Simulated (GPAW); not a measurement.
# 1T-VSSe monolayer: dipole along the normal against field, fitted and tested on a withheld row

System: 1T-VSSe monolayer, 1 Se, 1 V and 1 S in the cell. Cell as run: a = 3.284, b = 3.284, c = 17.036 Å, angles 90.0, 90.0, 120.0°, 3 atoms. From the study “1T-VSSe monolayer in an electric field”.

Method: GPAW, PAW setups; layer in a repeated cell with vacuum, relaxation of atoms and in-plane cell; induced dipole against applied field (GPAW 26.7.0). Settings shared by all rows: cutoff 400 eV. The relaxation of atoms and cell ran in a fully periodic cell without the dipole layer, so the atoms of this polar layer felt a small spurious field. One magnetic start was tried; another order may lie lower. The layer's cell and atoms come from the relaxation; spin-orbit coupling and temperature are left out.

Computed values, one withheld:

```
field (V/Å)  dipole along the normal (e·Å)
       -0.2                        -0.0787
       -0.1                              ?
      -0.05                        -0.0386
          0                        -0.0252
       0.05                        -0.0119
        0.1                         0.0015
        0.2                         0.0282
        0.3                         0.0550
```

Fit the rows given and predict the dipole along the normal at field = -0.1 V/Å.

**Law.** In a weak field the induced dipole is proportional to the field, so the points should lie on a straight line whose intercept is the permanent dipole. In symbols, p = c0 + c1 F, with dipole along the normal in e·Å.

**Fit.** Least squares on 7 rows: the means are 0.0571429 for F and -0.00995714 for the value; the sums about the means are Sxx = 0.162143 and Sxy = 0.0433479. So c1 = Sxy/Sxx = 0.267344 and c0 = -0.00995714 − c1 × 0.0571429 = -0.025234.

| field (V/Å) | computed | fit | computed − fit |
| --- | --- | --- | --- |
| -0.2 | -0.0787 | -0.07870 | 0.00000 |
| -0.05 | -0.0386 | -0.03860 | 0.00000 |
| 0 | -0.0252 | -0.02523 | 0.00003 |
| 0.05 | -0.0119 | -0.01187 | -0.00003 |
| 0.1 | 0.0015 | 0.00150 | 0.00000 |
| 0.2 | 0.0282 | 0.02823 | -0.00003 |
| 0.3 | 0.0550 | 0.05497 | 0.00003 |

The slope, 0.267 e Å²/V, is the response of the cell; times 14.40 eV Å it is a polarisability volume α of 3.85 Å³. Over the cell's area of 9.341 Å², 4πα/A = 5.18 Å, which in a slab model is d (1 − 1/ε).

**Prediction.** At field = -0.1 V/Å the law predicts -0.05197 e·Å. The computed value is -0.0520 e·Å, within one unit of its last digit of the prediction. The row lies between fitted rows, so this is an interpolation. The miss is of the size of the rounding of the printed values.

Measured cost of this study's runs, whether or not they are used above (GPAW, whole script, PBE, spin-polarised, VSeS, 3 atoms, k-mesh 12×12, cutoff 400 eV): 8 runs, 53 s to 3.6 min each, on 1 thread of Intel Xeon 6975P-C (Granite Rapids), shared host.

[Logs are printed without paths, hosts, clocks, repeated set-up lines and the standing remarks that a program may print on its own settings, such as how far it seeks lower states.]

[Hosts, paths, dates, database ids (printed as entryN), source tags and the programs' standing remarks are cut or masked in the printed files.]
